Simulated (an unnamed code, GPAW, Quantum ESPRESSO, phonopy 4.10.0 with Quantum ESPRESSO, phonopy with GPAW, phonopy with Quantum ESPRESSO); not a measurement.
The system is SrSc, space group Pm-3m.

```
CELL_PARAMETERS angstrom
4.00717 0.00000 0.00000
0.00000 4.00717 0.00000
0.00000 0.00000 4.00717
ATOMIC_POSITIONS crystal
Sc 0.00000 0.00000 0.00000
Sr 0.50000 0.50000 0.50000
```

Level of theory: DFT LDA, scalar-relativistic, plane waves, JTH PAW pseudopotentials, in phonopy 4.10.0 with Quantum ESPRESSO 7.5. Settings: X LDA, P JTH PAW, cutoff 40 Ry, smearing width 0.00735 Ry, 10×10×10 k-mesh, own relaxed cell on, 1×1×1 supercell, displacement 0.03 Å, n displaced cells 2.

No LO-TO term; unit eigenvectors of the mass-weighted matrix.

Question: Give the vibrational modes at Γ at this level of theory.

2 atoms give 6 modes, of which three are translations at zero and 3 are optical. In the optical mode the centre of mass rests, so Sc takes the share M(Sr)/(M(Sc) + M(Sr)) = 66 % of the kinetic energy. The highest mode in this list at Γ, 161.4 cm⁻¹, has its largest share on Sc (66 % of the kinetic energy).

The modes at Γ (shares of kinetic energy by element, %):

```csv
mode,frequency (cm⁻¹),symmetry,Sc %,Sr %
1,0.0,T1u,34,66
2,0.0,T1u,34,66
3,0.0,T1u,34,66
4,161.4,T1u,66,34
5,161.4,T1u,66,34
6,161.4,T1u,66,34
```

Displacements in mode 5 (161.4 cm⁻¹), the largest set to 1:
```
Sc1  0.00  0.00  1.00
Sr2  0.00  0.00 -0.51
```

The run (Quantum ESPRESSO, forces on displaced supercells, LDA, SrSc, 2 atoms, k-mesh 10×10×10, supercell 1×1×1) took 32 s on 4 threads of Arm Neoverse V2, shared host.

[Host names and launcher messages were left out of these logs when they were recorded.]

[Logs are printed without paths, hosts, clocks, repeated set-up lines and the standing remarks that a program may print on its own settings, such as how far it seeks lower states.]

[Hosts, paths, dates, database ids (printed as entryN), source tags and the programs' standing remarks are cut or masked in the printed files.]
